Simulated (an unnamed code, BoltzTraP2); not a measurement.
**Strain and the band edges of Cu3SF (invented, antiperovskite type)**

What does a small strain do to the gap and valleys of Cu3SF (invented, antiperovskite type)? The cell was relaxed beforehand at this level; its volume lies 46.5 % under that of the starting entry.

Main program and level: unnamed code; DFT PBEsol, scalar-relativistic, plane waves, PAW.

### 1. Starting point

The structure is cubic, space group Pm-3m (No. 221). Conventional cell: a = 4.236 Å, b = 4.236 Å, c = 4.236 Å, α = 90.00°, β = 90.00°, γ = 90.00°. Nearest to F lie 12 Cu at 3.00 Å. S has 6 Cu at 2.12 Å nearest. Nearest to Cu lie 2 S at 2.12 Å. Farther neighbours and most contacts between anions are not listed.

### 2. Tighter thresholds

The runs that follow take small differences, which need a base closer to rest than an ordinary relaxation gives.

The input, input.yaml:

```yaml
crystal:
  lattice:
    - [4.2363483726, 0.0, 0.0]
    - [0.0, 4.2363483726, 0.0]
    - [0.0, 0.0, 4.2363483726]
  atoms:
    - { symbol: F, position: [0.0, 0.0, 0.0] }
    - { symbol: S, position: [0.5, 0.5, 0.5] }
    - { symbol: Cu, position: [0.5, 0.5, 0.0] }
    - { symbol: Cu, position: [0.5, 0.0, 0.5] }
    - { symbol: Cu, position: [0.0, 0.5, 0.5] }
kpoints:
  mp_grid: { grid: [6, 6, 6] }
hamiltonian:
  xc: pbesol
scf:
  occupations: { method: fixed }
output:
  forces: true
  stress: true
  eigenvalues: true
relax:
  adjacent_minimum: "off"
  f_tol: 0.001
  max_steps: 60
  cell: { stress_tol: 0.01 }
```

On the command line:

```sh
> dft run input.yaml --threads 4 --pin off --max-ram 9216MiB --backend cpu --events-out ev --progress --plain --runs-dir out
```

Numbers of over 12 decimals in the logs are rounded to 6 here.

What it wrote:

```text
Engine: dft, x86_64-unknown-linux-gnu
Pseudopotentials: kind: paw
Pseudopotential: F, paw, valence charge 7, recommended cutoff 420 eV (normal), F.paw
Pseudopotential: S, paw, valence charge 6, recommended cutoff 420 eV (normal), S.paw
Pseudopotential: Cu, paw, valence charge 19, recommended cutoff 420 eV (normal), Cu.paw
Functional definition: PBEsol
  exchange = pbesol_x
[...]
cell:  # Å, volume = 76.0283 Å³
    - [4.2363483726, 0.0, 0.0]
    - [0.0, 4.2363483726, 0.0]
    - [0.0, 0.0, 4.2363483726]
  atoms:
    - { symbol: F, position: [0.0, 0.0, 0.0] }
    - { symbol: S, position: [0.5, 0.5, 0.5] }
    - { symbol: Cu, position: [0.5, 0.5, 0.0] }
    - { symbol: Cu, position: [0.5, 0.0, 0.5] }
    - { symbol: Cu, position: [0.0, 0.5, 0.5] }
[key lines of the parts left out:]
SCF converged after 8 iterations
Free energy (F): -21449.892803 eV
Fermi energy:    8.356405 eV
P = ⅓ Tr σ = -0.0086 GPa (-0.086 kbar)
```

Elapsed: 1.8 s, on 4 threads of Intel Xeon Platinum 8488C (Sapphire Rapids), shared host; peak memory 0.5 GiB.

Little changed from the start: no atom moved by 0.005 Å and no cell edge by 0.1 %.

This step gave:

```
free energy                         : -21449.8928 eV
pressure                            : -0.008643 GPa
energy per atom                     : -4289.9786 eV
volume per atom                     : 15.21 Å³
VBM k                               : -0.5, -0.5, -0.5
CBM k                               : 0, -0.5, -0.5
gap on the ground-state mesh        : 1.618 eV
direct gap on the ground-state mesh : 1.767 eV
```

### 3. Effective masses

Central differences along 13 directions give the curvature at each extremum. Two step lengths are used, which the caption names.

input.yaml, the sections that differ from step 2:

```yaml
scf:
  occupations: { method: gaussian, width: 0.01 }
  n_extra_bands: 11
output:
  eigenvalues: true
  eigenstates:
    kpoints:
      - [0.0, -0.5, -0.5]
      - [0.005393886, -0.5, -0.5]
      - [0.0, -0.494606114, -0.5]
      - [0.0, -0.5, -0.494606114]
      - [0.003814054, -0.496185946, -0.5]
      - [0.003814054, -0.503814054, -0.5]
      - [0.003814054, -0.5, -0.496185946]
      - [0.003814054, -0.5, -0.503814054]
      [... 151 more points cut here ...]
checkpoint:
  read: start.run
  write: ck
  compress: false
  write_wavefunctions: false
  write_every: 100000
# crystal, kpoints, hamiltonian: as in step 2
# relax: removed
```

What it wrote:

```text
Warning: checkpoint.read: basis.xc_grid differs: saved 2, current 1 (points along each axis for each point of the dense box; where the key is left out runs that use forces, runs that use the stress, dielectric runs by a finite field, finite-displacement phonons, runs of phonons.displacement_patterns under a GGA or a meta-GGA, phonons by method: dfpt, dielectric runs by the response, runs on support functions, runs on [...]
[...]
--- Band table (eV; the first three rows and the last of 20) ---
  k-point 0: bands = [... 31 lower, 7.0285, 7.0285, 7.0285, 7.2896, 10.5296, 11.4575, 11.4575, 16.9893, ... 7 higher]
  k-point 1: bands = [... 31 lower, 7.0621, 7.0900, 7.0900, 7.2482, 10.8332, 11.5452, 11.8671, 16.3394, ... 7 higher]
  k-point 2: bands = [... 31 lower, 7.2102, 7.2556, 7.2556, 7.2737, 11.0262, 11.7695, 13.2680, 15.2242, ... 7 higher]
  k-point 19: bands = [... 31 lower, 7.1436, 8.3564, 8.3564, 8.3564, 11.2306, 11.2306, 11.2306, 17.0220, ... 7 higher]
[key lines of the parts left out:]
SCF converged after 3 iterations
Free energy (F): -21449.892853 eV
Fermi energy:    9.165509 eV
```

Wall time 3.7 s (4 threads); peak memory 0.59 GiB.

Numbers from this step:

```yaml
free_energy: -21449.8929 eV
gap: 1.618 eV
least_direct_gap_at_the_extrema: 1.767 eV
```

Principal masses from central differences at 0.008 and 0.03 1/Å; none where several bands meet, where no mass tensor could be fitted or where the gap at the point is too small for a parabola. Band extrema:

| band | point | k1 | k2 | k3 | valleys in the zone | degeneracy | E - E_VBM (eV) | direct gap there (eV) | m1 (m_e) | m2 (m_e) | m3 (m_e) | DOS mass of one valley (m_e) | conductivity mass (m_e) | non-parabolicity (1/eV) |
| --- | --- | --- | --- | --- | --- | --- | --- | --- | --- | --- | --- | --- | --- | --- |
| conduction | M | 0 | -0.5 | -0.5 | 3 | 1 | 1.618 | 1.767 | 0.19 | 0.19 | 0.589 | 0.277 | 0.246 | - |
| conduction | Γ | 0 | 0 | 0 | 1 | 1 | 2.173 | 3.24 | 0.52 | 0.52 | 0.52 | 0.52 | 0.52 | - |
| valence | R | -0.5 | -0.5 | -0.5 | 1 | 3 | 0 | 2.874 | - | - | - | - | - | - |

The refined gap is 1.618 eV, within a few meV of the value on the ground-state mesh. The valence top is threefold here, which spin–orbit coupling would split.

### 4. Strained cell: uniform, +0.5 %

Uniform scaling of the cell gives the volume potentials and the stiffness against it.

The cell differs from the one that the last finished run ended in (a 4.236 → 4.258 Å, b 4.236 → 4.258 Å, c 4.236 → 4.258 Å).

The input, input.yaml:

```yaml
crystal:
  lattice:
    - [4.2575301145, 0.0, 0.0]
    - [0.0, 4.2575301145, 0.0]
    - [0.0, 0.0, 4.2575301145]
  atoms:
    - { symbol: F, position: [0.0, 0.0, 0.0] }
    - { symbol: S, position: [0.5, 0.5, 0.5] }
    - { symbol: Cu, position: [0.5, 0.5, 0.0] }
    - { symbol: Cu, position: [0.5, 0.0, 0.5] }
    - { symbol: Cu, position: [0.0, 0.5, 0.5] }
kpoints:
  mp_grid: { grid: [6, 6, 6] }
hamiltonian:
  xc: pbesol
scf:
  occupations: { method: gaussian, width: 0.01 }
  n_extra_bands: 9
output:
  forces: true
  stress: true
  eigenvalues: true
  eigenstates:
    kpoints:
      - [0.0, 0.5, 0.5]
      - [0.5, 0.0, 0.5]
      - [0.5, 0.5, 0.0]
      - [0.0, 0.0, 0.0]
      - [0.5, 0.5, 0.5]
  write_potential: true
  volumetric_format: npy
```

What it wrote:

```text
[...]
Crystal: 5 atoms, lattice volume = 77.174 Å³
Basis set: ecut = 420 eV, 1503 PW (Γ), exchange–correlation on 60×60×60 points (8 copies of the dense FFT grid, shifted against one another)
Bands: 44, of which v1, the nominal top of the filled ones, is band 35 counted from 1 (34 counted from 0)
Symmetry: 48 space group operations
[...]
k-points: 20 of 216
[...]
k-point 0: bands = [... 31 lower, 6.8407, 6.8407, 6.8407, 7.0953, 10.2376, 11.2053, 11.2053, 16.7030, ... 5 higher]
  k-point 1: bands = [... 31 lower, 6.8750, 6.9006, 6.9006, 7.0550, 10.5453, 11.2913, 11.6079, 16.0720, ... 5 higher]
  k-point 2: bands = [... 31 lower, 7.0164, 7.0636, 7.0636, 7.0813, 10.7500, 11.5104, 12.9900, 14.9761, ... 5 higher]
  k-point 19: bands = [... 31 lower, 6.9530, 8.1364, 8.1364, 8.1364, 11.0266, 11.0266, 11.0266, 16.6781, ... 5 higher]
[key lines of the parts left out:]
SCF converged after 9 iterations
Free energy (F): -21449.888171 eV
Fermi energy:    8.964717 eV
P = ⅓ Tr σ = -1.3063 GPa (-13.063 kbar)
```

Wall time 1.2 s (4 threads); peak memory 0.48 GiB; 3.8 s of CPU time.

From the run's Fermi level; bands 1 to 35 are filled. Levels at the listed points:

| k1 | k2 | k3 | band 33 (eV) | band 34 (eV) | band 35 (eV) | band 36 (eV) | band 37 (eV) | band 38 (eV) |
| --- | --- | --- | --- | --- | --- | --- | --- | --- |
| 0 | 0.5 | 0.5 | -1.253 | -0.97 | -0.97 | 0.8283 | 1.703 | 5.279 |
| 0.5 | 0 | 0.5 | -1.253 | -0.97 | -0.97 | 0.8283 | 1.703 | 5.279 |
| 0.5 | 0.5 | 0 | -1.253 | -0.97 | -0.97 | 0.8283 | 1.703 | 5.279 |
| 0 | 0 | 0 | -2.124 | -2.124 | -1.869 | 1.273 | 2.241 | 2.241 |
| 0.5 | 0.5 | 0.5 | -0.8283 | -0.8283 | -0.8283 | 2.062 | 2.062 | 2.062 |

The pressure is -1.31 GPa.

The run ends at a pressure of -1.31 GPa.

### 5. Strained cell: uniform, -0.5 %

The opposite sign, so that central differences cancel the even orders.

The cell differs from the one that the last finished run ended in (a 4.258 → 4.215 Å, b 4.258 → 4.215 Å, c 4.258 → 4.215 Å).

input.yaml: that of step 4 with these lines changed.

```diff
@@ -2,5 +2,5 @@
   lattice:
-    - [4.2575301145, 0.0, 0.0]
-    - [0.0, 4.2575301145, 0.0]
-    - [0.0, 0.0, 4.2575301145]
+    - [4.2151666307, 0.0, 0.0]
+    - [0.0, 4.2151666307, 0.0]
+    - [0.0, 0.0, 4.2151666307]
   atoms:
```

What it wrote:

```text
[...]
Crystal: 5 atoms, lattice volume = 74.894 Å³
Basis set: ecut = 420 eV, 1419 PW (Γ), exchange–correlation on 60×60×60 points (8 copies of the dense FFT grid, shifted against one another)
Bands: 44, of which v1, the nominal top of the filled ones, is band 35 counted from 1 (34 counted from 0)
Symmetry: 48 space group operations
[...]
k-points: 20 of 216
[...]
k-point 0: bands = [... 31 lower, 7.2201, 7.2201, 7.2201, 7.4878, 10.8282, 11.7150, 11.7150, 17.2817, ... 5 higher]
  k-point 1: bands = [... 31 lower, 7.2529, 7.2837, 7.2837, 7.4453, 11.1271, 11.8043, 12.1322, 16.6122, ... 5 higher]
  k-point 2: bands = [... 31 lower, 7.4076, 7.4522, 7.4522, 7.4703, 11.3081, 12.0338, 13.5520, 15.4773, ... 5 higher]
  k-point 19: bands = [... 31 lower, 7.3381, 8.5811, 8.5811, 8.5811, 11.4390, 11.4390, 11.4390, 17.3356, ... 5 higher]
[key lines of the parts left out:]
SCF converged after 8 iterations
Free energy (F): -21449.888204 eV
Fermi energy:    9.370681 eV
P = ⅓ Tr σ = 1.3925 GPa (13.925 kbar)
```

Run time: 1.1 s. Hardware: 4 threads; peak memory 0.47 GiB; 3.7 s of CPU time.

From the run's Fermi level; bands 1 to 35 are filled. Levels at the listed points:

| k1 | k2 | k3 | band 33 (eV) | band 34 (eV) | band 35 (eV) | band 36 (eV) | band 37 (eV) | band 38 (eV) |
| --- | --- | --- | --- | --- | --- | --- | --- | --- |
| 0 | 0.5 | 0.5 | -1.217 | -0.9451 | -0.9451 | 0.7895 | 1.815 | 5.339 |
| 0.5 | 0 | 0.5 | -1.217 | -0.9451 | -0.9451 | 0.7895 | 1.815 | 5.339 |
| 0.5 | 0.5 | 0 | -1.217 | -0.9451 | -0.9451 | 0.7895 | 1.815 | 5.339 |
| 0 | 0 | 0 | -2.151 | -2.151 | -1.883 | 1.458 | 2.344 | 2.344 |
| 0.5 | 0.5 | 0.5 | -0.7895 | -0.7895 | -0.7895 | 2.068 | 2.068 | 2.068 |

The pressure is 1.39 GPa.

The run ends at a pressure of 1.39 GPa.

### 6. Strained cell: along z, +0.5 %

A stretch along z lowers the symmetry: it can split degenerate edges and shift valleys on the z axis against those on x and y.

The cell differs from the one that the last finished run ended in (a 4.215 → 4.236 Å, b 4.215 → 4.236 Å, c 4.215 → 4.258 Å).

input.yaml: that of step 5 with these lines changed.

```diff
@@ -2,5 +2,5 @@
   lattice:
-    - [4.2151666307, 0.0, 0.0]
-    - [0.0, 4.2151666307, 0.0]
-    - [0.0, 0.0, 4.2151666307]
+    - [4.2363483726, 0.0, 0.0]
+    - [0.0, 4.2363483726, 0.0]
+    - [0.0, 0.0, 4.2575301145]
   atoms:
```

What it wrote:

```text
[...]
Crystal: 5 atoms, lattice volume = 76.408 Å³
Basis set: ecut = 420 eV, 1503 PW (Γ), exchange–correlation on 60×60×60 points (8 copies of the dense FFT grid, shifted against one another)
Bands: 44, of which v1, the nominal top of the filled ones, is band 35 counted from 1 (34 counted from 0)
Symmetry: 16 space group operations
[...]
k-points: 40 of 216
[...]
k-point 0: bands = [... 31 lower, 6.9539, 6.9719, 6.9719, 7.2247, 10.4316, 11.3520, 11.3945, 16.8708, ... 5 higher]
  k-point 1: bands = [... 31 lower, 6.9939, 7.0285, 7.0285, 7.1827, 10.7418, 11.4800, 11.7477, 16.2634, ... 5 higher]
  k-point 2: bands = [... 31 lower, 7.1472, 7.1854, 7.1854, 7.2020, 10.9392, 11.6974, 13.1402, 15.1662, ... 5 higher]
  k-point 39: bands = [... 31 lower, 7.0902, 8.2803, 8.2803, 8.2878, 11.1315, 11.1775, 11.1775, 16.8424, ... 5 higher]
[key lines of the parts left out:]
SCF converged after 9 iterations
Free energy (F): -21449.891632 eV
Fermi energy:    9.090112 eV
P = ⅓ Tr σ = -0.4474 GPa (-4.474 kbar)
```

Wall time 1.9 s (4 threads); peak memory 0.52 GiB; 6.6 s of CPU time.

From the run's Fermi level; bands 1 to 35 are filled. Levels at the listed points:

| k1 | k2 | k3 | band 33 (eV) | band 34 (eV) | band 35 (eV) | band 36 (eV) | band 37 (eV) | band 38 (eV) |
| --- | --- | --- | --- | --- | --- | --- | --- | --- |
| 0 | 0.5 | 0.5 | -1.235 | -0.9624 | -0.9409 | 0.8343 | 1.758 | 5.31 |
| 0.5 | 0 | 0.5 | -1.235 | -0.9624 | -0.9409 | 0.8343 | 1.758 | 5.31 |
| 0.5 | 0.5 | 0 | -1.228 | -0.9577 | -0.9577 | 0.8023 | 1.728 | 5.274 |
| 0 | 0 | 0 | -2.118 | -2.118 | -1.865 | 1.341 | 2.262 | 2.304 |
| 0.5 | 0.5 | 0.5 | -0.8098 | -0.8098 | -0.8023 | 2.041 | 2.087 | 2.087 |

At this level the gap is 1.60 eV on the k-mesh of the self-consistent run, which can miss the band edges.

### 7. Strained cell: along z, -0.5 %

The same strain reversed: the difference of the two runs gives the linear term.

The cell differs from the one that the last finished run ended in (c 4.258 → 4.215 Å).

input.yaml: that of step 6 with these lines changed.

```diff
@@ -4,3 +4,3 @@
     - [0.0, 4.2363483726, 0.0]
-    - [0.0, 0.0, 4.2575301145]
+    - [0.0, 0.0, 4.2151666307]
   atoms:
```

What it wrote:

```text
[...]
Crystal: 5 atoms, lattice volume = 75.648 Å³
Basis set: ecut = 420 eV, 1455 PW (Γ), exchange–correlation on 60×60×60 points (8 copies of the dense FFT grid, shifted against one another)
Bands: 44, of which v1, the nominal top of the filled ones, is band 35 counted from 1 (34 counted from 0)
Symmetry: 16 space group operations
[...]
k-points: 40 of 216
[...]
k-point 0: bands = [... 31 lower, 7.0866, 7.0866, 7.1038, 7.3555, 10.6284, 11.5211, 11.5653, 17.0749, ... 5 higher]
  k-point 1: bands = [... 31 lower, 7.1259, 7.1579, 7.1579, 7.3148, 10.9254, 11.6110, 11.9887, 16.4167, ... 5 higher]
  k-point 2: bands = [... 31 lower, 7.2717, 7.3292, 7.3292, 7.3464, 11.1142, 11.8424, 13.3968, 15.2831, ... 5 higher]
  k-point 39: bands = [... 31 lower, 7.2133, 8.4260, 8.4335, 8.4335, 11.2841, 11.2841, 11.3306, 17.1058, ... 5 higher]
[key lines of the parts left out:]
SCF converged after 9 iterations
Free energy (F): -21449.891638 eV
Fermi energy:    9.229432 eV
P = ⅓ Tr σ = 0.4521 GPa (4.521 kbar)
```

It took 1.9 s on 4 threads; peak memory 0.51 GiB; 6.8 s of CPU time.

From the run's Fermi level; bands 1 to 35 are filled. Levels at the listed points:

| k1 | k2 | k3 | band 33 (eV) | band 34 (eV) | band 35 (eV) | band 36 (eV) | band 37 (eV) | band 38 (eV) |
| --- | --- | --- | --- | --- | --- | --- | --- | --- |
| 0 | 0.5 | 0.5 | -1.223 | -0.9622 | -0.9404 | 0.7959 | 1.771 | 5.293 |
| 0.5 | 0 | 0.5 | -1.223 | -0.9622 | -0.9404 | 0.7959 | 1.771 | 5.293 |
| 0.5 | 0.5 | 0 | -1.23 | -0.9455 | -0.9455 | 0.8282 | 1.802 | 5.357 |
| 0 | 0 | 0 | -2.143 | -2.126 | -1.874 | 1.399 | 2.292 | 2.336 |
| 0.5 | 0.5 | 0.5 | -0.8034 | -0.7959 | -0.7959 | 2.055 | 2.055 | 2.101 |

The run ends at a pressure of 0.45 GPa.

### 8. Strained cell: shear along [111], +0.5 %

A shear along [111] gives the trigonal potential and C44.

The cell differs from the one that the last finished run ended in (c 4.215 → 4.236 Å, α 90.0 → 89.4°, β 90.0 → 89.4°, γ 90.0 → 89.4°).

input.yaml: that of step 7 with these lines changed.

```diff
@@ -2,5 +2,5 @@
   lattice:
-    - [4.2363483726, 0.0, 0.0]
-    - [0.0, 4.2363483726, 0.0]
-    - [0.0, 0.0, 4.2151666307]
+    - [4.2363483726, 0.0211817419, 0.0211817419]
+    - [0.0211817419, 4.2363483726, 0.0211817419]
+    - [0.0211817419, 0.0211817419, 4.2363483726]
   atoms:
```

What it wrote:

```text
[...]
Crystal: 5 atoms, lattice volume = 76.023 Å³
Basis set: ecut = 420 eV, 1449 PW (Γ), exchange–correlation on 60×60×60 points (8 copies of the dense FFT grid, shifted against one another)
Bands: 44, of which v1, the nominal top of the filled ones, is band 35 counted from 1 (34 counted from 0)
Symmetry: 12 space group operations
[...]
k-points: 32 of 216
[...]
k-point 0: bands = [... 31 lower, 7.0280, 7.0280, 7.0326, 7.2911, 10.5301, 11.4601, 11.4601, 16.8332, ... 5 higher]
  k-point 1: bands = [... 31 lower, 7.0678, 7.0898, 7.0928, 7.2497, 10.8339, 11.5476, 11.8690, 16.2903, ... 5 higher]
  k-point 2: bands = [... 31 lower, 7.2156, 7.2486, 7.2579, 7.2820, 11.0264, 11.7714, 13.2686, 15.2056, ... 5 higher]
  k-point 31: bands = [... 31 lower, 7.1587, 8.3153, 8.3787, 8.3787, 11.1476, 11.2746, 11.2746, 16.9383, ... 5 higher]
[key lines of the parts left out:]
SCF converged after 8 iterations
Free energy (F): -21449.893486 eV
Fermi energy:    9.177385 eV
P = ⅓ Tr σ = -0.0092 GPa (-0.092 kbar)
```

The job ended after 1.5 s (4 threads; peak memory 0.5 GiB; 5.2 s of CPU time).

From the run's Fermi level; bands 1 to 35 are filled. Levels at the listed points:

| k1 | k2 | k3 | band 33 (eV) | band 34 (eV) | band 35 (eV) | band 36 (eV) | band 37 (eV) | band 38 (eV) |
| --- | --- | --- | --- | --- | --- | --- | --- | --- |
| 0 | 0.5 | 0.5 | -1.246 | -0.9819 | -0.9541 | 0.7987 | 1.745 | 5.266 |
| 0.5 | 0 | 0.5 | -1.246 | -0.9819 | -0.9541 | 0.7987 | 1.745 | 5.266 |
| 0.5 | 0.5 | 0 | -1.246 | -0.9819 | -0.9541 | 0.7987 | 1.745 | 5.266 |
| 0 | 0 | 0 | -2.149 | -2.145 | -1.886 | 1.353 | 2.283 | 2.283 |
| 0.5 | 0.5 | 0.5 | -0.8621 | -0.7987 | -0.7987 | 1.97 | 2.097 | 2.097 |

The run ends at a pressure of -0.01 GPa.

(Continued in part 2 of 2.)

[Launcher and loader lines and one remark on files are left out of these logs.]

[Logs are printed without paths, hosts, clocks, repeated set-up lines and the standing remarks that a program may print on its own settings, such as how far it seeks lower states.]

[Hosts, paths, dates, database ids (printed as entryN), source tags and the programs' standing remarks are cut or masked in the printed files.]
